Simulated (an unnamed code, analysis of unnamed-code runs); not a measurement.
# Random switching of an oxygen vacancy in an MgO gate insulator: threshold step, capture and emission times

A single trap in the gate insulator of a small transistor makes the threshold voltage jump between two values. A designer needs the height of the jump. The two waiting times, followed against gate voltage, also carry information on where the trap sits and how its lattice relaxes. The case here is an oxygen vacancy in MgO that switches between charge +1 ("empty") and charge 0 ("filled" with one more electron), facing an electron channel. The first attempt below contains an error, which is found and corrected further on.

## Charge, bias and crossing curves

A sheet of charge $Q$ per area at distance $x_t$ from the channel shifts the threshold by $Q(1-x_t/t_{\rm ox})/C_{\rm ox}$ in magnitude, with $C_{\rm ox}=\varepsilon_0\varepsilon_s/t_{\rm ox}$. Spreading one elementary charge evenly over the gate area $WL$ gives

$$\Delta V_t=\frac{e\,(1-x_t/t_{\rm ox})\,t_{\rm ox}}{\varepsilon_0\varepsilon_s WL}.$$

Let $\Delta E$ be the energy of the filled trap less that of the empty trap with the electron in the channel. In strong inversion a change $\delta V$ of the gate voltage is taken to fall wholly across the insulator, so $\Delta E$ changes by $-(x_t/t_{\rm ox})e\,\delta V$. With equal prefactors for capture and emission, detailed balance gives $\tau_c/\tau_e=\exp(\Delta E/k_BT)$, hence

$$\frac{d\ln(\tau_c/\tau_e)}{dV}=-\frac{e}{k_BT}\frac{x_t}{t_{\rm ox}}.$$

No model of the lattice enters this slope.

The separate times need one. Let $x$ run along the straight line from the relaxed structure of charge 0 ($x=0$) to that of charge +1 ($x=1$), and take both energy curves as parabolas:

$$E_A=\lambda_A(1-x)^2,\qquad E_B=\lambda_Bx^2+\Delta E.$$

For $\Delta E=0$ they cross at $x^*=\sqrt{\lambda_A}/(\sqrt{\lambda_A}+\sqrt{\lambda_B})$, at the height

$$E_0=\frac{\lambda_A\lambda_B}{(\sqrt{\lambda_A}+\sqrt{\lambda_B})^2}.$$

Differentiating the crossing condition gives the share of a shift that enters the capture barrier:

$$\beta=\frac{dE_c}{d\Delta E}=\frac{\lambda_A(1-x^*)}{\lambda_A(1-x^*)+\lambda_Bx^*},$$

which equals $x^*$ at $\Delta E=0$. The remainder, $1-\beta$, enters emission with the opposite sign. Each time is taken as $\exp(\text{barrier}/k_BT)/k_0$, with $k_0$ independent of bias.

| quantity | symbol | value | unit | origin |
| --- | --- | --- | --- | --- |
| relaxation energy of charge +1 (empty) from the structure of charge 0 | $\lambda_A$ | 0.4595 | eV | computed [1] |
| relaxation energy of charge 0 (filled) from the structure of charge +1 | $\lambda_B$ | 0.3882 | eV | computed [1] |
| static dielectric constant (geometric mean) | $\varepsilon_s$ | 10.4 | – | computed [2] |
| thickness of the insulator | $t_{\rm ox}$ | 4 | nm | chosen condition |
| distance of the trap from the channel | $x_t$ | 1.2 | nm | chosen condition |
| gate width | $W$ | 50 | nm | chosen condition |
| gate length | $L$ | 20 | nm | chosen condition |
| temperature | $T$ | 350 | K | chosen condition |
| prefactor of both rates | $k_0$ | 1.00×10⁷ | 1/s | assumed; it holds the tunnelling factor and the carrier density |
| step of the gate voltage towards stronger inversion, from the point of equal times | $\delta V$ | 0.15 | V | chosen condition |
| thermodynamic level above the valence edge, corrected | $\varepsilon$ | 2.339 | eV | computed [1] |
| band gap | $E_g$ | 4.61 | eV | computed [1] |

[1] Computed: unnamed code, PBEsol single points on the straight line between two relaxed structures.

[2] Computed: unnamed code, density-functional perturbation theory of the host, PBEsol.

Constants: $e$ = 1.6022×10⁻¹⁹ C; $\varepsilon_0$ = 8.8542×10⁻¹² F/m; $k_B$ = 8.6173×10⁻⁵ eV/K.

## The step and the slope

With lengths in metres,

$$\Delta V_t=\frac{1.6022\times10^{-19}\,(1-1.2/4)\,(4\times10^{-9})}{(8.8542\times10^{-12})(10.4)(50\times20\times10^{-18})}=4.87\times10^{-3}\ \text{V}=4.87\ \text{mV}.$$

Capture neutralises the positive vacancy, so it raises the threshold of the electron channel by this amount, and emission lowers it again.

The thermal energy is

$$k_BT=8.6173\times10^{-5}\times350=0.03016\ \text{eV},$$

and the slope is

$$\frac{d\ln(\tau_c/\tau_e)}{dV}=-\frac{1.2}{4\times0.03016}=-9.95\ \text{V}^{-1}.$$

## The point of equal times

$$E_0=\frac{0.4595\times0.3882}{(0.6779+0.6231)^2}=\frac{0.1784}{1.301^2}=0.105\ \text{eV}$$

$$\beta=\frac{0.6779}{1.301}=0.521$$

$$\tau_0=\frac{\exp(0.105/0.03016)}{1.00\times10^{7}\ \text{s}^{-1}}=3.3\times10^{-6}\ \text{s}$$

The correlation of a two-state signal decays exponentially at the rate $\Gamma=1/\tau_c+1/\tau_e$. Its noise spectrum is a Lorentzian, flat up to a corner set by this rate:

$$f_c=\frac{1}{\tau_c}+\frac{1}{\tau_e}=\frac{2}{3.3\times10^{-6}}=6.1\times10^{5}\ \text{Hz}.$$

## The corner does not halve the power

At the corner the spectral power should be half its plateau. The Fourier transform of $\exp(-\Gamma|t|)$ gives

$$\frac{S(f)}{S(0)}=\frac{1}{1+(2\pi f/\Gamma)^2}.$$

At the frequency just found $f=\Gamma$, and the power is $1/(1+4\pi^2)$, about one fortieth of the plateau.

The fault is that $\Gamma$ is the corner in angular frequency. The units gave no warning, since both quantities are inverse seconds. Half power requires $2\pi f_c=\Gamma$, so

$$f_c=\frac{1}{2\pi}\left(\frac{1}{\tau_c}+\frac{1}{\tau_e}\right)=\frac{1}{\pi\tau_0}=\frac{1}{\pi\times3.3\times10^{-6}}=9.6\times10^{4}\ \text{Hz}.$$

The times and barriers are unaffected.

## A step of the gate voltage

Raising the gate voltage by 0.15 V from the point of equal times gives

$$\Delta E=-\frac{1.2}{4}\times0.15=-0.0450\ \text{eV}.$$

To first order in this offset, the barriers are

$$E_c=0.105+0.521\times(-0.0450)=0.0816\ \text{eV},$$

$$E_e=0.0816+0.0450=0.127\ \text{eV}.$$

The capture time roughly halves and the emission time roughly doubles. The trap is then filled for the share

$$f=\frac{1}{1+\exp(-0.0450/0.03016)}=0.816$$

of the time.

| step | symbol | value | unit |
| --- | --- | --- | --- |
| step of the threshold voltage | $\Delta V_t$ | 4.87 | mV |
| thermal energy | $k_BT$ | 0.03016 | eV |
| slope of ln(τ_c/τ_e) | $d\ln(\tau_c/\tau_e)/dV$ | −9.95 | 1/V |
| barrier at equal times | $E_0$ | 0.105 | eV |
| share of the shift in the capture barrier | $\beta$ | 0.521 | – |
| both times at that point | $\tau_0$ | 3.3×10⁻⁶ | s |
| corner frequency there | $f_c$ | 96000 | Hz |
| offset after the step | $\Delta E$ | −0.0450 | eV |
| capture barrier after the step, linear in the offset | $E_c$ | 0.0816 | eV |
| emission barrier after the step | $E_e$ | 0.127 | eV |
| share of the time that the trap is filled after the step | $f$ | 0.816 | – |

## Parabolas against computed curves

The reference uses the same PBEsol method, with separate single-point runs along the line. The parabolas use only the two end points.

Computed points of the two curves, each over its own minimum (computed: unnamed code, PBEsol single points on the straight line between two relaxed structures):

| x | charge +1 (eV) | charge 0 (eV) |
| --- | --- | --- |
| −0.50 | 1.0322 | 0.1039 |
| −0.25 | 0.7174 | 0.0256 |
| 0 | 0.4595 | 0 |
| 0.25 | 0.2586 | 0.0254 |
| 0.50 | 0.1150 | 0.1000 |
| 0.75 | 0.0287 | 0.2216 |
| 1.00 | 0 | 0.3882 |
| 1.25 | 0.0288 | 0.5978 |
| 1.50 | 0.1149 | 0.8486 |

For each charge a cubic spline (not-a-knot) is laid through the five points from $x=0$ to $x=1$. The filled curve is shifted by $\Delta E$, and the crossing is solved for. The slopes there give $\beta$ as the steepness of the empty curve divided by the sum of both steepnesses.

| quantity | model | reference value | unit | model less reference |
| --- | --- | --- | --- | --- |
| barrier at equal times: parabolas against the computed curves | 0.105 | 0.107 (a) | eV | −0.0020 (−1.9 %) |
| share β against the slopes of the computed curves at their crossing | 0.521 | 0.522 (b) | – | −0.0010 (−0.2 %) |
| capture barrier after the step | 0.0816 | 0.0847 (a) | eV | −0.0031 (−3.7 %) |

(a) Crossing of cubic splines (not-a-knot) through the computed points between the two minima.

(b) Slopes of cubic splines (not-a-knot) through the computed points between the two minima.

The share $\beta$ agrees to one unit of the last digit. The barrier at equal times is 0.0020 eV too low, and the table shows why. At $x=0.50$ the empty curve lies on its parabola, while the filled curve lies about 0.003 eV above its own. About half of that excess enters the crossing height, and rounding accounts for the rest.

After the voltage step the miss grows to 0.0031 eV because the barrier was taken as linear in $\Delta E$. For equal relaxation energies $\lambda$ the exact crossing is at $(\lambda+\Delta E)^2/4\lambda$, so the linear form omits $\Delta E^2/4\lambda$, here about 0.001 eV.

This comparison tests the shape of the curves, not the relaxation energies. Those lack the response of ions beyond the supercell, which in a polar crystal may add roughly a few tenths of an electronvolt. About a quarter of that would enter the barrier and could lengthen both times tenfold. PBEsol's tendency to spread defect states too widely probably acts in the same direction. The assumed $k_0$, which contains the tunnelling factor, can be wrong by more still, so $\tau_0$ and $f_c$ are illustrations rather than predictions.

The point of equal times is also a chosen condition. The computed level lies 2.339 eV above the valence edge in a gap of 4.61 eV, practically at midgap. Whether a device reaches that point depends on how the bands of channel and insulator line up, which is not used here. The computed step of the threshold voltage is a mean for a uniform channel; current percolation makes single traps scatter about it.

## What the two slopes tell about this vacancy

The slopes of $\ln\tau_c$ and $\ln\tau_e$ are about $-5$ and $+5$ per volt. Their difference, multiplied by $-k_BT/e$, gives the relative depth $x_t/t_{\rm ox}$. The share carried by capture gives $\beta$, and so the position of the crossing and the ratio $\sqrt{\lambda_A/\lambda_B}=\beta/(1-\beta)$. It does not give the size of either relaxation energy.

For this vacancy the second reading is delicate. The excess of $\beta$ over one half makes the two slopes differ in magnitude by only about 0.4 per volt. The growing carrier density of the channel, left out above, also steepens $\ln\tau_c$. In strong inversion that density is proportional to $V-V_t$, so it adds $1/(V-V_t)$, about 2 per volt at half a volt above threshold. Uncorrected, it would make the trap look deeper and the curves far less alike than they are.

The close agreement in $\beta$ and the small miss in the barrier show that, within PBEsol, the lattice around the vacancy responds almost harmonically along this line in both charge states. The curve of the filled state softens only slightly towards the structure of charge +1. The two relaxation energies differ by less than a fifth, so the curves cross near the middle of the line and a change of the gate voltage is shared almost equally between capture and emission.

Wall times in the study that this comes from, which may hold more runs than are used here (unnamed code), on shared hosts:

| run | level | formula | atoms | charge | k-mesh | cutoff | hardware | runs | wall time |
| --- | --- | --- | --- | --- | --- | --- | --- | --- | --- |
| cell relaxation | PBEsol | MgO | 2 | 0 | 11×11×11 | 420 eV | 4 threads of Intel Xeon Platinum 8488C (Sapphire Rapids) | 1 | 1.8 s |
| DFPT phonons | PBEsol | MgO | 2 | 0 | 10×10×10 | 420 eV | 4 threads of Intel Xeon Platinum 8488C (Sapphire Rapids) | 1 | 2.7 s |
| relaxation of atoms | PBEsol, spin-polarised | Mg32O31 | 63 | +1 | 1×1×1 | 420 eV | 4 threads of AMD EPYC 7B13 (Zen 3) | 1 | 25 s |
| relaxation of atoms | PBEsol | Mg32O31 | 63 | 0 | 1×1×1 | 420 eV | 4 threads of AMD EPYC 7B13 (Zen 3) | 1 | 14 s |
| write-host-input (post-processing) | PBEsol | MgO | 2 | 0 | – | – | 4 threads of AMD EPYC 7B13 (Zen 3) | 1 | 0.36 s |
| SCF | PBEsol | MgO | 8 | 0 | 2×2×2 | 420 eV | 4 threads of AMD EPYC 7B13 (Zen 3) | 1 | 0.43 s |
| SCF, from a saved state | PBEsol, spin-polarised | Mg32O31 | 63 | +1 | 1×1×1 | 420 eV | 4 threads of AMD EPYC 7B13 (Zen 3) | 9 | 6.7 to 11 s each |
| SCF, from a saved state | PBEsol | Mg32O31 | 63 | 0 | 1×1×1 | 420 eV | 4 threads of AMD EPYC 7B13 (Zen 3) | 9 | 4.4 to 5.1 s each |
| SCF | PBEsol | MgO | 2 | 0 | 11×11×11 | 420 eV | 4 threads of Intel Xeon at 2.60GHz (Ice Lake) | 1 | 0.29 s |
| SCF | PBEsol | MgO | 64 | 0 | 1×1×1 | 420 eV | 4 threads of Intel Xeon at 2.60GHz (Ice Lake) | 1 | 1.9 s |

Each time is that of one step. Some steps read the files of earlier runs, which need not all be listed here.
